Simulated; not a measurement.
# LaSb (model cell, started as zinc blende): phonon inputs changed, part 2 of 2

Wanted: the effect of changed and faulty phonon settings on LaSb (model cell, started as zinc blende).

DFT PBEsol, scalar-relativistic, plane waves, PAW.

So far, highest frequency on the path or at a solved wavevector (cm⁻¹): step 3 (response at finite wavevector) 167.

The structure was built from a prototype and need not be the compound's stable phase.

**4. Test: a larger cell**

The change under test: a larger cell. A larger cell should soften most modes. Against the base run the input also has a 2×2×2 q mesh, its own field response in place of the typed tensors and a cap on SCF iterations.

input.yaml

```yaml
crystal:
  lattice:
    - [0.0, 3.8052258714, 3.8052258714]
    - [3.8052258714, 0.0, 3.8052258714]
    - [3.8052258714, 3.8052258714, 0.0]
  atoms:
    - { symbol: La, position: [0.0, 0.0, 0.0] }
    - { symbol: Sb, position: [0.25, 0.25, 0.25] }
kpoints:
  mp_grid: { grid: [8, 8, 8] }
hamiltonian:
  xc: pbesol
scf:
  occupations: { method: fixed }
  max_iter: 50
output:
  eigenvalues: true
phonons:
  method: dfpt
  dielectric: true
  rigid_motions: translations
  qmesh: [2, 2, 2]
  temperatures: { t_max: 1000, t_step: 50 }
  qpath:
    path:
      - [[0.0, 0.0, 0.0], [-0.5, -0.5, 0.0], [-0.375, -0.375, 0.25]]
      - [[-0.375, 0.0, 0.375], [0.0, 0.0, 0.0], [0.0, 0.0, 0.5], [-0.5, -0.25, 0.25], [-0.5, -0.5, 0.0]]
    npoints: 10
```

The run is started by

```
> dft run input.yaml --threads 4 --pin off --max-ram 7168MiB --backend cpu --events-out ev --progress --plain --runs-dir out
```

Numbers of over 12 decimals in the logs are rounded to 6 here.

What it wrote:

```text
[...]
Crystal: 2 atoms, lattice volume = 110.197 Å³
Basis set: ecut = 420 eV, 2109 PW (Γ), exchange–correlation on 72×72×72 points (8 copies of the dense FFT grid, shifted against one another)
Bands: 17, of which v1, the nominal top of the filled ones, is band 13 counted from 1 (12 counted from 0)
Symmetry: 24 space group operations
k-points: 95 of 512 (irreducible under 4 space group operations, time reversal used)
[...]
SCF iter   1: F=—  HF=-12570.325999 eV  |F-HF|=—  |Δ(HF+E_count)|=         —  Δρ=3.51e-3  dr2=2.10e-2  ethr=1.77e-3  ⟨swp⟩=4.0  Hψ=6483  notcnv=0  defer=3
[...]
SCF iter   9: F=-12570.320686 eV  HF=-12570.320686 eV  |F-HF|=4.55e-11  |Δ(HF+E_count)|=  2.73e-11  Δρ=2.13e-7  dr2=5.80e-11  ethr=1.00e-12  ⟨swp⟩=9.1  Hψ=10455  notcnv=0
SCF 1 converged in 9 iterations: F = -12570.320686 eV  dr2 = 5.80e-11
[...]
Bands: 14, of which v1, the nominal top of the filled ones, is band 13 counted from 1 (12 counted from 0)
k-points: 60 of 512 (irreducible under 6 space group operations, time reversal used)
[...]
Eigensolver: Dense (60 Hₖ)
SCF iter   1: F=—  HF=-12570.318183 eV  |F-HF|=—  |Δ(HF+E_count)|=         —  Δρ=6.60e-5  dr2=8.46e-7  ethr=1.00e-1
[...]
SCF iter   4: F=-12570.318186 eV  HF=-12570.318186 eV  |F-HF|=9.86e-10  |Δ(HF+E_count)|=   3.65e-8  Δρ=1.46e-6  dr2=1.19e-9  ethr=7.99e-10
SCF 1 converged in 4 iterations: F = -12570.318186 eV  dr2 = 1.19e-9
[...]
SCF converged after 9 iterations
Free energy (F): -12570.320686 eV
[...]
Internal energy: -12570.320686 eV  (E = F + TS)
E sigma→0 (E₀):  -12570.320686 eV
Fermi energy:    4.110614 eV
[...]
--- Band table (eV; the first three rows and the last of 95) ---
  k-point 0: bands = [... 9 lower, -3.4449, 3.4183, 3.4183, 3.4183, 5.4895, 5.8802, 5.8802, 5.8802]
  k-point 1: bands = [... 9 lower, -3.3995, 3.2818, 3.4592, 3.4592, 5.6172, 5.8755, 5.8773, 5.8773]
  k-point 2: bands = [... 9 lower, -3.2902, 3.0886, 3.5529, 3.5529, 5.7473, 5.8634, 5.8634, 5.8638]
  k-point 94: bands = [... 9 lower, -3.0329, 3.2810, 3.3158, 4.1106, 5.4747, 5.8361, 5.8381, 5.8675]
[...]
ASR residual: 2.697e-4 → 0.000e0 eV/Å²; symmetrization residual: 6.921e-5 eV/Å²
  ASR residual per site (eV/Å²): 2.70e-5 2.70e-4
  Γ frequencies (cm⁻¹): 0.00 0.00 0.00 101.17 101.17 101.17
  ε∞ (high-frequency dielectric tensor):
        7.983415     0.000000    -0.000000
        0.000000     7.983415    -0.000000
       -0.000000    -0.000000     7.983415
  ε⁰ (static dielectric tensor: ions relaxed, cell fixed):
       14.324530    -0.000000    -0.000000
       -0.000000    14.324530     0.000000
       -0.000000     0.000000    14.324530
  ε⁰ − ε∞ (ionic part):
        6.341115    -0.000000    -0.000000
       -0.000000     6.341115     0.000000
       -0.000000     0.000000     6.341115
[...]
Born effective charges Z* (e; rows j = field, columns β = displacement):
    site 0:
         3.07109    0.00000   -0.00000
        -0.00000    3.07109    0.00000
        -0.00000    0.00000    3.07109
    site 1:
        -3.07109   -0.00000    0.00000
         0.00000   -3.07109   -0.00000
         0.00000   -0.00000   -3.07109
  Z* charge neutrality: 4.404e-4 e pre-enforcement
  solved inside a basis spanned on kpoints, on 8×8×8 k-points, its susceptibility summed on 12×12×12: ε∞ is read to err by 2.4e-2, Z* by 1.6e-2 e (field_mesh: kpoints solves on kpoints); Z* is corrected for what the basis lacks
  optical modes at Γ without the LO–TO term, one row a degenerate level:
      ω (cm⁻¹)  modes    IR ((D/Å)²/amu)
        101.17      3            10.0607
  optical modes at Γ + LO–TO along q̂ = [1.0000, 0.0000, 0.0000]:
      ω (cm⁻¹)  modes    IR ((D/Å)²/amu)
        101.17      2             6.7071
        135.52      1             3.3536
  optical modes at Γ + LO–TO along q̂ = [0.0000, 1.0000, 0.0000]:
      ω (cm⁻¹)  modes    IR ((D/Å)²/amu)
        101.17      2             6.7071
        135.52      1             3.3536
  optical modes at Γ + LO–TO along q̂ = [0.0000, 0.0000, 1.0000]:
      ω (cm⁻¹)  modes    IR ((D/Å)²/amu)
        101.17      2             6.7071
        135.52      1             3.3536
--- Phonons (arbitrary-q DFPT): 3 irreducible q on the 2×2×2 mesh ---
[...]
interpolated dispersion: 63 rows × 6 modes
[...]
zero-point energy: 0.028135 eV/cell   skipped modes (ω ≤ 0): 3   left out of the sums: 1.82e-4 of the cell's modes: C_V's classical limit lies that fraction below 3 k_B per atom; for a crystal, a wire or a layer, F and S can be off by more, and a phonons.interpolated_qmesh denser along its periods is the remedy for the sampling
```

The job ended after 76 s (4 threads of Arm Neoverse V1, shared host; peak memory 1.2 GiB; 4.8 min of CPU time).

The run finished. A setting was moved off its sound value on purpose, so it serves as a test and not as the result.

The fault put into the input: a cell 6 % too long on each side.

**5. Test: no field response**

The change under test: no field response. Against the base run the input also has a 2×2×2 q mesh.

The program solved the field response by itself, so the dipole term is present after all.

Changes to input.yaml since step 4:

```diff
@@ -2,5 +2,5 @@
   lattice:
-    - [0.0, 3.8052258714, 3.8052258714]
-    - [3.8052258714, 0.0, 3.8052258714]
-    - [3.8052258714, 3.8052258714, 0.0]
+    - [0.0, 3.5898357277, 3.5898357277]
+    - [3.5898357277, 0.0, 3.5898357277]
+    - [3.5898357277, 3.5898357277, 0.0]
   atoms:
@@ -14,3 +14,2 @@
   occupations: { method: fixed }
-  max_iter: 50
 output:
@@ -19,4 +18,2 @@
   method: dfpt
-  dielectric: true
-  rigid_motions: translations
   qmesh: [2, 2, 2]
```

What it wrote:

```text
[...]
Crystal: 2 atoms, lattice volume = 92.524 Å³
Basis set: ecut = 420 eV, 1807 PW (Γ), exchange–correlation on 72×72×72 points (8 copies of the dense FFT grid, shifted against one another)
Bands: 17, of which v1, the nominal top of the filled ones, is band 13 counted from 1 (12 counted from 0)
Symmetry: 24 space group operations
k-points: 29 of 512 (time reversal used)
[...]
SCF iter   1: F=—  HF=-12570.600941 eV  |F-HF|=—  |Δ(HF+E_count)|=         —  Δρ=2.94e-3  dr2=1.19e-2  ethr=1.77e-3  ⟨swp⟩=4.2  Hψ=1985  notcnv=0  defer=20
[...]
SCF iter   9: F=-12570.597047 eV  HF=-12570.597047 eV  |F-HF|=3.64e-12  |Δ(HF+E_count)|=  3.09e-11  Δρ=1.00e-7  dr2=5.63e-12  ethr=1.00e-12  ⟨swp⟩=7.7  Hψ=3119  notcnv=0
SCF 1 converged in 9 iterations: F = -12570.597047 eV  dr2 = 5.63e-12
[...]
k-points: 95 of 512 (irreducible under 4 space group operations, time reversal used)
[...]
iter 1 solved again at ethr=4.02e-7 eV; its pass at ethr=3.10e-3 eV (dr2=1.05e-4 eV) is discarded
SCF iter   1: F=—  HF=-12570.597047 eV  |F-HF|=—  |Δ(HF+E_count)|=         —  Δρ=1.85e-6  dr2=6.20e-9  ethr=4.02e-7  ⟨swp⟩=3.0  Hψ=11383  notcnv=0  defer=184
eigensolver tolerance schedule: the retry pair's looser diagonalisation over-reported the residual by 16873.92 of it (diagonalisation noise at an unbounded share of the residual, at the tolerance the schedule requests for it); recorded, not acted on — ethr = c·dr2/N_el stays at c = 1.0e-1
[...]
SCF iter   2: F=—  HF=-12570.597047 eV  |F-HF|=—  |Δ(HF+E_count)|=   1.45e-8  Δρ=2.25e-6  dr2=1.25e-8  ethr=2.38e-11  ⟨swp⟩=3.5  Hψ=4140  notcnv=0  defer=20
[...]
SCF iter   7: F=-12570.597047 eV  HF=-12570.597047 eV  |F-HF|=2.73e-11  |Δ(HF+E_count)|=  2.73e-11  Δρ=1.40e-7  dr2=3.35e-11  ethr=1.00e-12  ⟨swp⟩=5.9  Hψ=4906  notcnv=0
SCF 2 converged in 7 iterations: F = -12570.597047 eV  dr2 = 3.35e-11
[...]
SCF converged after 9 iterations
Free energy (F): -12570.597047 eV
[...]
Internal energy: -12570.597047 eV  (E = F + TS)
E sigma→0 (E₀):  -12570.597047 eV
Fermi energy:    5.675741 eV
[...]
--- Band table (eV; the first three rows and the last of 29) ---
  k-point 0: bands = [... 9 lower, -2.2571, 4.6777, 4.6777, 4.6777, 7.2223, 7.8750, 7.8750, 7.8750]
  k-point 1: bands = [... 9 lower, -2.1844, 4.5342, 4.7326, 4.7326, 7.4110, 7.8425, 7.8425, 7.8671]
  k-point 2: bands = [... 9 lower, -2.0111, 4.3486, 4.8570, 4.8570, 7.6254, 7.7755, 7.7755, 7.8516]
  k-point 28: bands = [... 9 lower, -1.6045, 4.5696, 4.6653, 5.6757, 6.8835, 7.7531, 7.8099, 7.8655]
[...]
ASR residual: 6.537e-5 → 0.000e0 eV/Å²; symmetrization residual: 5.984e-5 eV/Å²
  ASR residual per site (eV/Å²): 6.54e-5 2.81e-5
  Γ frequencies (cm⁻¹): 0.00 0.00 0.00 138.76 138.76 138.76
  Unit cell's response to a homogeneous field, on a k mesh of 8×8×8: 1 representative field direction (Σ response iterations 9)
  ε∞ (high-frequency dielectric tensor):
        8.664138     0.000000     0.000000
       -0.000000     8.664138    -0.000000
       -0.000000     0.000000     8.664138
  ε⁰ (static dielectric tensor): not given — the deck does not say what the cell's rigid motions are, and on a molecule in a box or a wire the rigid rotations would enter the sum over the modes at Γ. For a crystal or a slab, whose only rigid motions are the translations, set phonons.rigid_motions: translations.
  Born effective charges Z* (e; rows j = field, columns β = displacement):
    site 0:
         3.04133   -0.00000   -0.00000
         0.00000    3.04133    0.00000
         0.00000   -0.00000    3.04133
    site 1:
        -3.04133    0.00000    0.00000
        -0.00000   -3.04133   -0.00000
        -0.00000    0.00000   -3.04133
  Z* charge neutrality: 3.855e-5 e pre-enforcement
  k-mesh period / interband length: 40.6 Å / 2.02 Å = 20.15 at k = (0.0000, 0.3750, 0.3750), direct gap 1.501 eV — 14 or more, which is no proof of convergence
  optical modes at Γ without the LO–TO term, one row a degenerate level:
      ω (cm⁻¹)  modes    IR ((D/Å)²/amu)
        138.76      3             9.8667
  optical modes at Γ + LO–TO along q̂ = [1.0000, 0.0000, 0.0000]:
      ω (cm⁻¹)  modes    IR ((D/Å)²/amu)
        138.76      2             6.5778
        167.35      1             3.2889
  optical modes at Γ + LO–TO along q̂ = [0.0000, 1.0000, 0.0000]:
      ω (cm⁻¹)  modes    IR ((D/Å)²/amu)
        138.76      2             6.5778
        167.35      1             3.2889
  optical modes at Γ + LO–TO along q̂ = [0.0000, 0.0000, 1.0000]:
      ω (cm⁻¹)  modes    IR ((D/Å)²/amu)
        138.76      2             6.5778
        167.35      1             3.2889
--- Phonons (arbitrary-q DFPT): 3 irreducible q on the 2×2×2 mesh ---
[...]
interpolated dispersion: 63 rows × 6 modes
[...]
```

The job ended after 57 s (4 threads; peak memory 1 GiB; 3.7 min of CPU time).

Numbers from this step:

- miss of the charge sum rule: 3.86e-5 e
- lowest frequency on the path: 0 cm⁻¹
- mean frequency: 92.3 cm⁻¹
- Debye temperature (second moment): 196 K
- logarithmic mean frequency: 71 cm⁻¹
- mean high-frequency dielectric constant: 8.664
- lowest mode on the q mesh (acoustic modes at Γ apart): 10.46 cm⁻¹
- zero-point energy per atom: 17.16 meV
- heat capacity at 300 K: 24.42 J/(mol atoms K)
- vibrational entropy at 300 K: 52.08 J/(mol atoms K)

Frequencies (cm⁻¹) solved at each irreducible wavevector; negative means imaginary. Frequencies by wavevector, by row:

```tsv
q in reciprocal lattice units	star	mode 1	mode 2	mode 3	mode 4	mode 5	mode 6
0 0 0	1	0	0	0	138.8	138.8	138.8
0 0 -0.5	4	10.5	10.5	93.7	139.1	139.1	139.2
0 -0.5 -0.5	3	28.7	28.7	119	119.6	134.1	134.1
```

Without the LO-TO term. Patterns of degenerate modes are one choice out of their space. Modes at Γ, with each element's share of the kinetic energy:

```tsv
mode	frequency (cm⁻¹)	symmetry	La %	Sb %
1	0.0	acoustic	53	47
2	0.0	acoustic	53	47
3	0.0	acoustic	53	47
4	138.8	T2	47	53
5	138.8	T2	47	53
6	138.8	T2	47	53
```

With no field response the modes at Γ move by less than 0.1 cm⁻¹.

**6. Test: a typed displacement of 0.0005 Å**

The change under test: a typed displacement of 0.0005 Å. A short step drowns in force noise and a long one picks up anharmonic terms. Against the base run the input also has finite displacements, to which this key belongs, in place of linear response, in a 2×2×2 supercell and no typed dielectric and Born tensors.

Changes to input.yaml since step 5:

```diff
@@ -17,4 +17,4 @@
 phonons:
-  method: dfpt
-  qmesh: [2, 2, 2]
+  method: fd
+  supercell: [2, 2, 2]
   temperatures: { t_max: 1000, t_step: 50 }
@@ -25 +25,2 @@
     npoints: 10
+  amplitude: 0.0005
```

What it wrote:

```text
[...]
Crystal: 16 atoms, lattice volume = 740.191 Å³
Basis set: ecut = 420 eV, 14331 PW (Γ), exchange–correlation on 144×144×144 points (8 copies of the dense FFT grid, shifted against one another)
Bands: 125, of which v1, the nominal top of the filled ones, is band 104 counted from 1 (103 counted from 0)
Symmetry: 192 space group operations
k-points: 8 of 64 (time reversal used)
[...]
SCF iter   1: F=—  HF=-100564.776373 eV  |F-HF|=—  |Δ(HF+E_count)|=         —  Δρ=4.16e-9  dr2=7.86e-14  ethr=1.00e-12  ⟨swp⟩=3.0  Hψ=2503  notcnv=0
[...]
SCF iter   2: F=-100564.776373 eV  HF=-100564.776373 eV  |F-HF|=1.46e-11  |Δ(HF+E_count)|=  2.91e-11  Δρ=1.66e-9  dr2=1.40e-14  ethr=1.00e-12  ⟨swp⟩=4.0  Hψ=3206  notcnv=0
SCF 1 converged in 2 iterations: F = -100564.776373 eV  dr2 = 1.40e-14
[...]
Crystal: 2 atoms, lattice volume = 92.524 Å³
Basis set: ecut = 420 eV, 1807 PW (Γ), exchange–correlation on 72×72×72 points (8 copies of the dense FFT grid, shifted against one another)
Bands: 17, of which v1, the nominal top of the filled ones, is band 13 counted from 1 (12 counted from 0)
Symmetry: 24 space group operations
k-points: 95 of 512 (irreducible under 4 space group operations, time reversal used)
[...]
SCF iter   7: F=-12570.597047 eV  HF=-12570.597047 eV  |F-HF|=6.55e-11  |Δ(HF+E_count)|=  1.09e-11  Δρ=2.27e-7  dr2=9.30e-11  ethr=1.00e-12  ⟨swp⟩=4.9  Hψ=4505  notcnv=0
SCF 2 converged in 7 iterations: F = -12570.597047 eV  dr2 = 9.30e-11
[...]
Symmetry: 4 space group operations
k-points: 18 of 64 (time reversal used)
[...]
SCF iter   8: F=-100564.776372 eV  HF=-100564.776372 eV  |F-HF|=2.91e-11  |Δ(HF+E_count)|=    0.00e0  Δρ=3.57e-9  dr2=1.61e-13  ethr=1.00e-12  ⟨swp⟩=5.9  Hψ=8557  notcnv=0
SCF 3 converged in 8 iterations: F = -100564.776372 eV  dr2 = 1.61e-13
[...]
SCF iter   9: F=-100564.776372 eV  HF=-100564.776372 eV  |F-HF|=0.00e0  |Δ(HF+E_count)|=  1.46e-11  Δρ=1.44e-9  dr2=5.05e-14  ethr=1.00e-12  ⟨swp⟩=5.1  Hψ=7011  notcnv=0
SCF 4 converged in 9 iterations: F = -100564.776372 eV  dr2 = 5.05e-14
SCF converged after 2 iterations
Free energy (F): -100564.776373 eV
[...]
Internal energy: -100564.776373 eV  (E = F + TS)
E sigma→0 (E₀):  -100564.776373 eV
Fermi energy:    5.675740 eV
[...]
--- Band table (eV; the first three rows and the last of 8) ---
  k-point 0: bands = [... 100 lower, 5.6523, 5.6523, 5.6523, 5.6523, 6.9550, 6.9550, 6.9550, 7.2223, ... 17 higher]
  k-point 1: bands = [... 100 lower, 5.4716, 5.5404, 5.5404, 5.5404, 6.9699, 6.9699, 6.9699, 7.4110, ... 17 higher]
  k-point 2: bands = [... 100 lower, 5.2976, 5.2976, 5.2976, 5.2976, 7.2278, 7.2278, 7.2278, 7.2278, ... 17 higher]
  k-point 7: bands = [... 100 lower, 5.4238, 5.4238, 5.4238, 5.4238, 7.1308, 7.1308, 7.1308, 7.1308, ... 17 higher]
--- Phonons: 2 displaced members + reference (amplitude 0.0005 Å, Σ member SCF iterations 17) ---
  symmetry images taken by strict's conditions (phonons.symmetry_images: auto; settled by no image being taken that strict refuses)
  ASR residual: 2.803e-5 → 0.000e0 eV/Å²; symmetrization residual: 3.785e-5 eV/Å²
  largest component of a force at the reference: 4.0e-17 eV/Å
  ASR residual per site (eV/Å²): 2.80e-5 6.46e-6
  Γ frequencies (cm⁻¹): 0.00 0.00 0.00 138.76 138.76 138.76
[...]
ε∞ (high-frequency dielectric tensor):
        8.664148     0.000000     0.000000
       -0.000000     8.664148    -0.000000
        0.000000     0.000000     8.664148
[...]
Born effective charges Z* (e; rows j = field, columns β = displacement):
    site 0:
         3.04133   -0.00000   -0.00000
         0.00000    3.04133    0.00000
         0.00000   -0.00000    3.04133
    site 1:
        -3.04133    0.00000    0.00000
        -0.00000   -3.04133   -0.00000
        -0.00000    0.00000   -3.04133
  Z* charge neutrality: 4.032e-5 e pre-enforcement
[...]
optical modes at Γ without the LO–TO term, one row a degenerate level:
      ω (cm⁻¹)  modes    IR ((D/Å)²/amu)
        138.76      3             9.8667
  optical modes at Γ + LO–TO along q̂ = [1.0000, 0.0000, 0.0000]:
      ω (cm⁻¹)  modes    IR ((D/Å)²/amu)
        138.76      2             6.5778
        167.35      1             3.2889
  optical modes at Γ + LO–TO along q̂ = [0.0000, 1.0000, 0.0000]:
      ω (cm⁻¹)  modes    IR ((D/Å)²/amu)
        138.76      2             6.5778
        167.35      1             3.2889
  optical modes at Γ + LO–TO along q̂ = [0.0000, 0.0000, 1.0000]:
      ω (cm⁻¹)  modes    IR ((D/Å)²/amu)
        138.76      2             6.5778
        167.35      1             3.2889
[...]
```

Elapsed: 2.3 min, on 4 threads; peak memory 2.8 GiB.

This step gave:

```yaml
atoms_in_the_supercell: 16
sum_rule_residual_before_enforcement: 2.80e-5 eV/Å²
miss_of_the_charge_sum_rule: 4.03e-5 e
```

Without the LO-TO term. Patterns of degenerate modes are one choice out of their space. The modes at Γ (shares of kinetic energy by element, %):

```tsv
mode	frequency (cm⁻¹)	symmetry	La %	Sb %
1	0.0	acoustic	53	47
2	0.0	acoustic	53	47
3	0.0	acoustic	53	47
4	138.8	T2	47	53
5	138.8	T2	47	53
6	138.8	T2	47	53
```

With finite displacements and a typed displacement of 0.0005 Å in place of linear response, the modes at Γ move by less than 0.1 cm⁻¹.

**7. What came out**

* highest optical mode at the zone centre (no LO-TO term), base: 139 cm⁻¹
* lowest optical zone-centre mode, base: 139 cm⁻¹
* highest optical mode at the zone centre (no LO-TO term), no field response: 139 cm⁻¹
* lowest optical zone-centre mode, no field response: 139 cm⁻¹
* highest optical mode at the zone centre (no LO-TO term), a typed displacement of 0.0005 Å: 139 cm⁻¹
* lowest optical zone-centre mode, a typed displacement of 0.0005 Å: 139 cm⁻¹

In words: Of the tests that ran, the largest move (37.6 cm⁻¹) comes with a larger cell. With a larger cell the modes at Γ move by up to 37.6 cm⁻¹, and the result is not to be trusted. With no field response the modes at Γ move by less than 0.1 cm⁻¹. With finite displacements and a typed displacement of 0.0005 Å in place of linear response, the modes at Γ move by less than 0.1 cm⁻¹. The program warns that the interpolation holds no quadrupole term, so branches close to Γ can be off in this crystal. Spin-orbit coupling is left out, which can matter for the heavy elements here. The starting cell was built on a prototype and not taken from a measurement, so the phase need not exist. These are harmonic frequencies at zero temperature: anharmonic shifts, linewidths and thermal expansion are left out.

[Logs are printed without paths, hosts, clocks, repeated set-up lines and the standing remarks that a program may print on its own settings, such as how far it seeks lower states.]

[Hosts, paths, dates, database ids (printed as entryN), source tags and the programs' standing remarks are cut or masked in the printed files.]
